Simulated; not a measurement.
**Dielectric response of KCl (110) films**

Aim: the electronic and static ε of rocksalt KCl (110) from films of several thicknesses in a field.

Calculated with an electronic-structure code; plane-wave DFT, PBE, built-in PAW, in the first sound run; inputs show where later runs differ.

This is a report of a sequence of runs, with most program output left out.

### Step 1. Set-up

The cell holds 10 atoms: 5 K and 5 Cl. Its edges and angles: a = 4.448 Å, b = 6.290 Å, c = 26.895 Å, α = 90.0°, β = 90.0°, γ = 90.0°. It derives from KCl (rocksalt KCl). Vacuum lies along c.

### Step 2. Relaxation, 10 atoms, units 5

The structure is relaxed first, because levels and dipoles at a surface follow the positions of the outer atoms.

Input file input.yaml:

```yaml
crystal:
  lattice:
    - [4.44770165, 0.0, 0.0]
    - [0.0, 6.29, 0.0]
    - [0.0, 0.0, 26.8954033073]
  atoms:
    - { symbol: K, position: [0.5, 0.5, 0.3346296725] }
    - { symbol: Cl, position: [0.5, 0.0, 0.3346296725] }
    - { symbol: K, position: [0.0, 0.0, 0.4173148362] }
    - { symbol: Cl, position: [0.0, 0.5, 0.4173148362] }
    - { symbol: K, position: [0.5, 0.5, 0.5] }
    - { symbol: Cl, position: [0.5, 0.0, 0.5] }
    - { symbol: K, position: [0.0, 0.0, 0.5826851638] }
    - { symbol: Cl, position: [0.0, 0.5, 0.5826851638] }
    - { symbol: K, position: [0.5, 0.5, 0.6653703275] }
    - { symbol: Cl, position: [0.5, 0.0, 0.6653703275] }
kpoints:
  mp_grid: { grid: [6, 4, 1] }
hamiltonian:
  xc: pbe
scf:
  occupations: { method: fixed }
  convergence: { dr2_threshold: 1.0e-09 }
efield:
  axis: 3
  dipole_correction: true
  ramp_position: 0.97
  ramp_width: 0.06
relax:
  f_tol: 0.003
  max_steps: 100
output:
  write_potential: true
  write_density: true
  volumetric_format: npy
```

Command:

```console
dft run input.yaml --threads 4 --pin off --max-ram 12288MiB --backend cpu --events-out ev --progress --plain --runs-dir out
```

The job ended after 33 s (4 threads of Arm Neoverse V1, shared host; peak memory 1.2 GiB).

Relaxation path:

| step | energy less that of the first step (eV) | largest force component (eV/Å) |
| --- | --- | --- |
| 1 | 0.0000 | 0.1539 |
| 2 | -0.0256 | 0.0761 |
| 3 | -0.0306 | 0.0096 |
| 4 | -0.0306 | 0.0016 |

The run keeps the 4 symmetry operations that it works with, so distortions that break them were not tested.

The atoms that moved most (Å):

| atom | dx | dy | dz | length |
| --- | --- | --- | --- | --- |
| K3 | 0.000 | 0.000 | -0.110 | 0.110 |
| K7 | 0.000 | 0.000 | 0.110 | 0.110 |
| Cl8 | 0.000 | 0.000 | 0.075 | 0.075 |
| Cl4 | 0.000 | 0.000 | -0.075 | 0.075 |
| Cl2 | 0.000 | 0.000 | -0.062 | 0.062 |
| Cl10 | 0.000 | 0.000 | 0.062 | 0.062 |
| K1 | 0.000 | 0.000 | 0.021 | 0.021 |
| K9 | 0.000 | 0.000 | -0.021 | 0.021 |

Numbers from this step:

| Item | Value |
| --- | --- |
| gap on the k-mesh | 4.315 eV |
| dipole along the normal | -4.08e-8 e·Å |
| ionisation energy, upper face | 5.773 eV |
| electron affinity, upper face | 1.458 eV |

Running mean over 2.224 Å of the planar mean; the ramp of the sawtooth is left out. Electron's electrostatic potential energy less the highest filled level against z:

| z (Å) | electron's electrostatic potential energy less the highest filled level (eV) |
| --- | --- |
| 3.5 | 5.77 |
| 4.0 | 5.77 |
| 4.5 | 5.77 |
| 5.0 | 5.77 |
| 5.5 | 5.77 |
| 6.0 | 5.76 |
| 6.5 | 5.71 |
| 7.0 | 5.52 |
| 7.5 | 4.61 |
| 8.0 | 2.88 |
| 8.5 | 1.50 |
| 9.0 | 1.05 |
| 9.5 | 0.856 |
| 10.0 | 0.731 |
| 10.5 | 0.798 |
| 11.0 | 0.950 |
| 11.5 | 1.07 |
| 12.0 | 1.28 |
| 12.5 | 1.30 |
| 13.0 | 1.13 |
| 13.5 | 1.06 |
| 14.0 | 1.17 |
| 14.5 | 1.32 |
| 15.0 | 1.24 |
| 15.5 | 1.04 |
| 16.0 | 0.925 |
| 16.5 | 0.770 |
| 17.0 | 0.743 |
| 17.5 | 0.898 |
| 18.0 | 1.10 |
| 18.5 | 1.70 |
| 19.0 | 3.25 |
| 19.5 | 4.88 |
| 20.0 | 5.59 |
| 20.5 | 5.73 |
| 21.0 | 5.76 |
| 21.5 | 5.77 |
| 22.0 | 5.77 |
| 22.5 | 5.77 |
| 23.0 | 5.77 |
| 23.5 | 5.77 |

The relaxation took 4 steps and lowered the energy by 0.031 eV; the largest force on the free atoms ends at 0.0016 eV/Å.

The gap is 4.32 eV, with the valence edge 5.77 eV and the conduction edge 1.46 eV under the upper vacuum level.

### Step 3. Single point on the relaxed film, 10 atoms, units 5

The film was relaxed beforehand; a single point on the relaxed positions gives its levels and potential.

input.yaml, the sections that differ from step 2:

```yaml
crystal:
  lattice:
    - [4.44770165, 0.0, 0.0]
    - [0.0, 6.29, 0.0]
    - [0.0, 0.0, 26.8954033073]
  atoms:
    - { symbol: K, position: [0.5, 0.5, 0.3354130828] }
    - { symbol: Cl, position: [0.5, 0.0, 0.3323418094] }
    - { symbol: K, position: [0.0, 0.0, 0.4132349045] }
    - { symbol: Cl, position: [0.0, 0.5, 0.4145252851] }
    - { symbol: K, position: [0.5, 0.5, 0.5000000001] }
    - { symbol: Cl, position: [0.5, 0.0, 0.4999999995] }
    - { symbol: K, position: [0.0, 0.0, 0.5867650952] }
    - { symbol: Cl, position: [0.0, 0.5, 0.5854747157] }
    - { symbol: K, position: [0.5, 0.5, 0.6645869174] }
    - { symbol: Cl, position: [0.5, 0.0, 0.6676581904] }
output:
  eigenvalues: true
  write_potential: true
  write_density: true
  volumetric_format: npy
# kpoints, hamiltonian, scf, efield: as in step 2
# relax: removed
```

Elapsed: 13 s, on 4 threads; peak memory 1.3 GiB.

This step gave:

```
gap on the k-mesh             : 4.316 eV
dipole along the normal       : -1.76e-7 e·Å
electron affinity, upper face : 1.457 eV
```

Running mean over 2.224 Å of the planar mean; the ramp of the sawtooth is left out. The electron's electrostatic potential energy less the highest filled level by z:

| z (Å) | electron's electrostatic potential energy less the highest filled level (eV) |
| --- | --- |
| 3.5 | 5.77 |
| 4.0 | 5.77 |
| 4.5 | 5.77 |
| 5.0 | 5.77 |
| 5.5 | 5.77 |
| 6.0 | 5.76 |
| 6.5 | 5.71 |
| 7.0 | 5.52 |
| 7.5 | 4.61 |
| 8.0 | 2.88 |
| 8.5 | 1.50 |
| 9.0 | 1.05 |
| 9.5 | 0.856 |
| 10.0 | 0.731 |
| 10.5 | 0.798 |
| 11.0 | 0.950 |
| 11.5 | 1.07 |
| 12.0 | 1.28 |
| 12.5 | 1.30 |
| 13.0 | 1.13 |
| 13.5 | 1.06 |
| 14.0 | 1.17 |
| 14.5 | 1.32 |
| 15.0 | 1.24 |
| 15.5 | 1.04 |
| 16.0 | 0.925 |
| 16.5 | 0.770 |
| 17.0 | 0.743 |
| 17.5 | 0.897 |
| 18.0 | 1.10 |
| 18.5 | 1.70 |
| 19.0 | 3.25 |
| 19.5 | 4.88 |
| 20.0 | 5.59 |
| 20.5 | 5.73 |
| 21.0 | 5.76 |
| 21.5 | 5.77 |
| 22.0 | 5.77 |
| 22.5 | 5.77 |
| 23.0 | 5.77 |
| 23.5 | 5.77 |

The gap is 4.32 eV, with the valence edge 5.77 eV and the conduction edge 1.46 eV under the upper vacuum level.

### Step 4. Atoms held, 10 atoms, units 5, field 0.05 V/Å

A sawtooth potential applies the field, turning back in the middle of the vacuum. With the dipole correction the typed value is the field outside the slab. The induced dipole is small, so the SCF threshold is tight.

input.yaml, as its differences from that of step 3:

```diff
@@ -22,3 +22,3 @@
   occupations: { method: fixed }
-  convergence: { dr2_threshold: 1.0e-09 }
+  convergence: { dr2_threshold: 1.0e-10 }
 efield:
@@ -28,4 +28,4 @@
   ramp_width: 0.06
+  amplitude: 0.05
 output:
-  eigenvalues: true
   write_potential: true
```

It took 15 s on 4 threads; peak memory 1.3 GiB.

Numbers from this step:

```yaml
gap_on_the_k_mesh: 4.164 eV
dipole_along_the_normal: 0.05232 e·Å
```

The dipole is 0.0523 e·Å, and the gap on the mesh 4.164 eV.

### Step 5. Single point, 10 atoms, units 5, field -0.05 V/Å

input.yaml, as its differences from that of step 4:

```diff
@@ -28,3 +28,3 @@
   ramp_width: 0.06
-  amplitude: 0.05
+  amplitude: -0.05
 output:
```

Elapsed: 15 s, on 4 threads; peak memory 1.3 GiB; 57 s of CPU time.

The dipole is -0.0523 e·Å, and the gap on the mesh 4.164 eV.

### Step 6. Response with the atoms held, 10 atoms, units 5

This step: plane-wave DFT, PBE, built-in PAW; response to a field along the normal, atoms held.

The two fields give this film's response with the atoms held: the electronic part.

This step gave:

- equivalent conductor thickness p/(ε₀AE): 6.768 Å
- distance between the outer atoms: 9.018 Å
- thickness: 11.12 Å
- inner field over outer field: 0.4394
- local ε in the middle: 2.276

Local field over the applied field, running mean. From the potentials at -0.05 and 0.05 V/Å; running mean over 2.224 Å, taken twice. Table of local field over applied field by z:

| z (Å) | local field over applied field |
| --- | --- |
| 5 | 0.994 |
| 6 | 0.962 |
| 7 | 0.842 |
| 8 | 0.632 |
| 9 | 0.456 |
| 10 | 0.403 |
| 11 | 0.421 |
| 12 | 0.439 |
| 13 | 0.439 |
| 14 | 0.439 |
| 15 | 0.438 |
| 16 | 0.418 |
| 17 | 0.404 |
| 18 | 0.469 |
| 19 | 0.655 |
| 20 | 0.860 |
| 21 | 0.968 |
| 22 | 0.995 |

Electrons, planar mean, per unit field. Table of induced electron density by z:

z (Å), induced electron density (e/Å³ per V/Å) and a bar from the least value:
```
      4.5    0.00000 ###############
      5.0    0.00001 ###############
      5.5    0.00004 ###############
      6.0    0.00012 ###############
      6.5    0.00031 ################
      7.0    0.00076 ###################
      7.5    0.00163 ########################
      8.0    0.00260 ##############################
      8.5    0.00175 #########################
      9.0    0.00023 ################
      9.5   -0.00109 ########
     10.0   -0.00047 ############
     10.5    0.00092 ####################
     11.0    0.00018 ################
     11.5   -0.00095 #########
     12.0   -0.00100 #########
     12.5    0.00091 ####################
     13.0    0.00110 #####################
     13.5   -0.00013 ##############
     14.0   -0.00129 #######
     14.5   -0.00053 ###########
     15.0    0.00121 ######################
     15.5    0.00073 ###################
     16.0   -0.00040 ############
     16.5   -0.00082 ##########
     17.0    0.00085 ####################
     17.5    0.00083 ####################
     18.0   -0.00051 ############
     18.5   -0.00212 ##
     19.0   -0.00247 
     19.5   -0.00141 ######
     20.0   -0.00063 ###########
     20.5   -0.00026 #############
     21.0   -0.00010 ##############
     21.5   -0.00003 ##############
     22.0   -0.00001 ###############
     22.5    0.00000 ###############
```

By hand: between -0.05 and 0.05 V/Å the dipole changes by 0.1046 e·Å, a slope of 1.046 e·Å²/V. A perfect conductor of thickness t has p = ε₀AEt, so t = 180.95 × 1.046 / 27.976 = 6.77 Å (e/ε₀ = 180.95 V·Å, A in Å²).

The induced dipole is that of a conductor 6.77 Å thick.

### Step 7. Field on, atoms free, 10 atoms, field 0.05 V/Å

This step: plane-wave DFT, PBE, built-in PAW.

Now the atoms may follow the field. A weak field makes forces of meV/Å to tens of meV/Å, so the force tolerance is set well below the usual one.

input.yaml, as its differences from that of step 5:

```diff
@@ -28,3 +28,6 @@
   ramp_width: 0.06
-  amplitude: -0.05
+  amplitude: 0.05
+relax:
+  f_tol: 0.0006
+  max_steps: 70
 output:
```

The job ended after 36 s (4 threads; peak memory 1.2 GiB; 2.3 min of CPU time).

Step by step:

| step | energy less that of the first step (eV) | largest force component (eV/Å) |
| --- | --- | --- |
| 1 | 0.0000 | 0.0265 |
| 2 | -0.0008 | 0.0058 |
| 3 | -0.0008 | 0.0008 |
| 4 | -0.0008 | 0.0002 |

Forces are held to the 4 operations that the run works with; a distortion that breaks them can't arise in this run.

The atoms that moved most (Å):

| atom | dx | dy | dz | length |
| --- | --- | --- | --- | --- |
| Cl10 | 0.000 | 0.000 | -0.012 | 0.012 |
| Cl2 | 0.000 | 0.000 | -0.012 | 0.012 |
| K1 | 0.000 | 0.000 | 0.011 | 0.011 |
| K9 | 0.000 | 0.000 | 0.011 | 0.011 |
| Cl6 | 0.000 | 0.000 | -0.010 | 0.010 |
| K5 | 0.000 | 0.000 | 0.010 | 0.010 |

The relaxed structure:

```xyz
10
Lattice="4.4477 0.0000 0.0000 0.0000 6.2900 0.0000 0.0000 0.0000 26.8954" Properties=species:S:1:pos:R:3
K     2.2239    3.1450    9.0324
Cl    2.2239    0.0000    8.9266
K     0.0000    0.0000   11.1132
Cl    0.0000    3.1450   11.1508
K     2.2239    3.1450   13.4580
Cl    2.2239    0.0000   13.4373
K     0.0000    0.0000   15.7791
Cl    0.0000    3.1450   15.7490
K     2.2239    3.1450   17.8856
Cl    2.2239    0.0000   17.9449
```

This step gave:

- gap on the k-mesh: 4.272 eV
- dipole along the normal: 0.08290 e·Å

The relaxation took 4 steps and lowered the energy by 7.6e-4 eV; the largest force on the free atoms ends at 2.4e-4 eV/Å.

The dipole is 0.0829 e·Å, and the gap on the mesh 4.272 eV.

### Step 8. Relaxing in the field, 10 atoms, field -0.05 V/Å

The opposite sign, again from the field-free geometry; the difference of the two cancels what relaxes without a field.

input.yaml, as its differences from that of step 7:

```diff
@@ -28,3 +28,3 @@
   ramp_width: 0.06
-  amplitude: 0.05
+  amplitude: -0.05
 relax:
```

Run time: 36 s. Hardware: 4 threads; peak memory 1.2 GiB; 2.3 min of CPU time.

The steps of the relaxation:

| step | energy less that of the first step (eV) | largest force component (eV/Å) |
| --- | --- | --- |
| 1 | 0.0000 | 0.0265 |
| 2 | -0.0008 | 0.0058 |
| 3 | -0.0008 | 0.0008 |
| 4 | -0.0008 | 0.0002 |

Forces are held to the 4 operations that the run works with; a distortion that breaks them can't arise in this run.

The atoms that moved most (Å):

| atom | dx | dy | dz | length |
| --- | --- | --- | --- | --- |
| Cl2 | 0.000 | 0.000 | 0.012 | 0.012 |
| Cl10 | 0.000 | 0.000 | 0.012 | 0.012 |
| K9 | 0.000 | 0.000 | -0.011 | 0.011 |
| K1 | 0.000 | 0.000 | -0.011 | 0.011 |
| Cl6 | 0.000 | 0.000 | 0.010 | 0.010 |
| K5 | 0.000 | 0.000 | -0.010 | 0.010 |

Final coordinates:

```cif
data_structure
_symmetry_space_group_name_H-M 'P 1'
_symmetry_Int_Tables_number 1
_cell_length_a 4.4477
_cell_length_b 6.2900
_cell_length_c 26.8954
_cell_angle_alpha 90.000
_cell_angle_beta 90.000
_cell_angle_gamma 90.000
_cell_volume 752.43
loop_
_atom_site_label
_atom_site_type_symbol
_atom_site_fract_x
_atom_site_fract_y
_atom_site_fract_z
_atom_site_occupancy
K1 K 0.50000 0.50000 0.33499 1
Cl2 Cl 0.50000 0.00000 0.33279 1
K3 K 0.00000 0.00000 0.41332 1
Cl4 Cl 0.00000 0.50000 0.41443 1
K5 K 0.50000 0.50000 0.49962 1
Cl6 Cl 0.50000 0.00000 0.50039 1
K7 K 0.00000 0.00000 0.58680 1
Cl8 Cl 0.00000 0.50000 0.58540 1
K9 K 0.50000 0.50000 0.66417 1
Cl10 Cl 0.50000 0.00000 0.66810 1
```

The relaxation took 4 steps and lowered the energy by 7.6e-4 eV; the largest force on the free atoms ends at 2.4e-4 eV/Å.

The dipole is -0.0829 e·Å, and the gap on the mesh 4.272 eV.

### Step 9. Response with the atoms relaxed, 10 atoms, units 5

This step: plane-wave DFT, PBE, built-in PAW; response to a field along the normal, atoms relaxed.

The two relaxed runs give the static response.

Numbers from this step:

- equivalent conductor thickness p/(ε₀AE): 10.72 Å
- inner field over outer field: 0.1123
- local ε in the middle: 8.902

Local field over the applied field, running mean. From the potentials at -0.05 and 0.05 V/Å; running mean over 2.224 Å, taken twice. Table of local field over applied field by z:

| z (Å) | local field over applied field |
| --- | --- |
| 5 | 0.991 |
| 6 | 0.904 |
| 7 | 0.654 |
| 8 | 0.264 |
| 9 | 0.0565 |
| 10 | 0.0942 |
| 11 | 0.257 |
| 12 | 0.284 |
| 13 | 0.0895 |
| 14 | 0.0952 |
| 15 | 0.299 |
| 16 | 0.249 |
| 17 | 0.0626 |
| 18 | 0.0752 |
| 19 | 0.302 |
| 20 | 0.684 |
| 21 | 0.924 |
| 22 | 0.993 |

The induced dipole is that of a conductor 10.72 Å thick.

### Step 10. Relaxing the film, 16 atoms, units 8

This step: plane-wave DFT, PBE, built-in PAW.

System of this step: KCl (110), 8 units. The cell holds 16 atoms: 8 K and 8 Cl. Its edges and angles: a = 4.448 Å, b = 6.290 Å, c = 33.567 Å, α = 90.0°, β = 90.0°, γ = 90.0°. It derives from KCl (rocksalt KCl). Vacuum lies along c.

The next thickness, treated alike, so that differences show the interior and the faces cancel.

Input file input.yaml:

```yaml
crystal:
  lattice:
    - [4.44770165, 0.0, 0.0]
    - [0.0, 6.29, 0.0]
    - [0.0, 0.0, 33.5669557878]
  atoms:
    - { symbol: K, position: [0.5, 0.5, 0.2681208286] }
    - { symbol: Cl, position: [0.5, 0.0, 0.2681208286] }
    - { symbol: K, position: [0.0, 0.0, 0.3343720204] }
    - { symbol: Cl, position: [0.0, 0.5, 0.3343720204] }
    - { symbol: K, position: [0.5, 0.5, 0.4006232123] }
    - { symbol: Cl, position: [0.5, 0.0, 0.4006232123] }
    - { symbol: K, position: [0.0, 0.0, 0.4668744041] }
    - { symbol: Cl, position: [0.0, 0.5, 0.4668744041] }
    - { symbol: K, position: [0.5, 0.5, 0.5331255959] }
    - { symbol: Cl, position: [0.5, 0.0, 0.5331255959] }
    - { symbol: K, position: [0.0, 0.0, 0.5993767877] }
    - { symbol: Cl, position: [0.0, 0.5, 0.5993767877] }
    - { symbol: K, position: [0.5, 0.5, 0.6656279796] }
    - { symbol: Cl, position: [0.5, 0.0, 0.6656279796] }
    - { symbol: K, position: [0.0, 0.0, 0.7318791714] }
    - { symbol: Cl, position: [0.0, 0.5, 0.7318791714] }
kpoints:
  mp_grid: { grid: [6, 4, 1] }
hamiltonian:
  xc: pbe
scf:
  occupations: { method: fixed }
  convergence: { dr2_threshold: 1.0e-09 }
efield:
  axis: 3
  dipole_correction: true
  ramp_position: 0.97
  ramp_width: 0.06
relax:
  f_tol: 0.003
  max_steps: 100
output:
  write_potential: true
  write_density: true
  volumetric_format: npy
```

The job ended after 83 s (4 threads; peak memory 1.9 GiB; 5.4 min of CPU time).

Step by step:

| step | energy less that of the first step (eV) | largest force component (eV/Å) |
| --- | --- | --- |
| 1 | 0.0000 | 0.1619 |
| 2 | -0.0363 | 0.0839 |
| 3 | -0.0448 | 0.0114 |
| 4 | -0.0449 | 0.0025 |

The run keeps the 4 symmetry operations that it works with, so distortions that break them were not tested.

The atoms that moved most (Å):

| atom | dx | dy | dz | length |
| --- | --- | --- | --- | --- |
| K13 | 0.000 | 0.000 | 0.207 | 0.207 |
| K3 | 0.000 | 0.000 | -0.207 | 0.207 |
| Cl4 | 0.000 | 0.000 | -0.158 | 0.158 |
| Cl14 | 0.000 | 0.000 | 0.158 | 0.158 |
| Cl2 | 0.000 | 0.000 | -0.151 | 0.151 |
| Cl16 | 0.000 | 0.000 | 0.151 | 0.151 |
| Cl6 | 0.000 | 0.000 | -0.087 | 0.087 |
| Cl12 | 0.000 | 0.000 | 0.087 | 0.087 |

The relaxation took 4 steps and lowered the energy by 0.045 eV; the largest force on the free atoms ends at 0.0025 eV/Å.

The gap is 4.38 eV, with the valence edge 5.80 eV and the conduction edge 1.42 eV under the upper vacuum level.

### Step 11. The relaxed film, single point, 16 atoms, units 8

Input file input.yaml:

```yaml
crystal:
  lattice:
    - [4.44770165, 0.0, 0.0]
    - [0.0, 6.29, 0.0]
    - [0.0, 0.0, 33.5669557878]
  atoms:
    - { symbol: K, position: [0.5, 0.5, 0.2663579659] }
    - { symbol: Cl, position: [0.5, 0.0, 0.2636140919] }
    - { symbol: K, position: [0.0, 0.0, 0.3282172077] }
    - { symbol: Cl, position: [0.0, 0.5, 0.3296762994] }
    - { symbol: K, position: [0.5, 0.5, 0.3987554304] }
    - { symbol: Cl, position: [0.5, 0.0, 0.3980439071] }
    - { symbol: K, position: [0.0, 0.0, 0.4656235313] }
    - { symbol: Cl, position: [0.0, 0.5, 0.4661355556] }
    - { symbol: K, position: [0.5, 0.5, 0.5343764774] }
    - { symbol: Cl, position: [0.5, 0.0, 0.5338644397] }
    - { symbol: K, position: [0.0, 0.0, 0.6012445755] }
    - { symbol: Cl, position: [0.0, 0.5, 0.6019560922] }
    - { symbol: K, position: [0.5, 0.5, 0.6717827972] }
    - { symbol: Cl, position: [0.5, 0.0, 0.6703236896] }
    - { symbol: K, position: [0.0, 0.0, 0.733642035] }
    - { symbol: Cl, position: [0.0, 0.5, 0.736385904] }
kpoints:
  mp_grid: { grid: [6, 4, 1] }
hamiltonian:
  xc: pbe
scf:
  occupations: { method: fixed }
  convergence: { dr2_threshold: 1.0e-09 }
efield:
  axis: 3
  dipole_correction: true
  ramp_position: 0.97
  ramp_width: 0.06
output:
  eigenvalues: true
  write_potential: true
  write_density: true
  volumetric_format: npy
  elf: true
```

It took 33 s on 4 threads; peak memory 2.1 GiB; 2.1 min of CPU time.

The gap is 4.38 eV, with the valence edge 5.80 eV and the conduction edge 1.42 eV under the upper vacuum level.

### Step 12. Single point, 16 atoms, units 8, field 0.05 V/Å

input.yaml, as its differences from that of step 11:

```diff
@@ -28,3 +28,3 @@
   occupations: { method: fixed }
-  convergence: { dr2_threshold: 1.0e-09 }
+  convergence: { dr2_threshold: 1.0e-10 }
 efield:
@@ -34,4 +34,4 @@
   ramp_width: 0.06
+  amplitude: 0.05
 output:
-  eigenvalues: true
   write_potential: true
@@ -39,2 +39 @@
   volumetric_format: npy
-  elf: true
```

It took 37 s on 4 threads; peak memory 2.1 GiB.

The dipole is 0.0822 e·Å, and the gap on the mesh 4.049 eV.

### Step 13. Single point, 16 atoms, units 8, field -0.05 V/Å

input.yaml, as its differences from that of step 12:

```diff
@@ -34,3 +34,3 @@
   ramp_width: 0.06
-  amplitude: 0.05
+  amplitude: -0.05
 output:
```

It took 37 s on 4 threads; peak memory 2.1 GiB; 2.4 min of CPU time.

The dipole is -0.0822 e·Å, and the gap on the mesh 4.049 eV.

[end of part 1 of 3]

[Logs are printed without paths, hosts, clocks, repeated set-up lines and the standing remarks that a program may print on its own settings, such as how far it seeks lower states.]

[Hosts, paths, dates, database ids (printed as entryN), source tags and the programs' standing remarks are cut or masked in the printed files.]

[Maps of the electrostatic potential energy from the program leave out the sawtooth potential of an applied field or a dipole correction, so their vacuum need not be flat; planar profiles and work functions include it.]
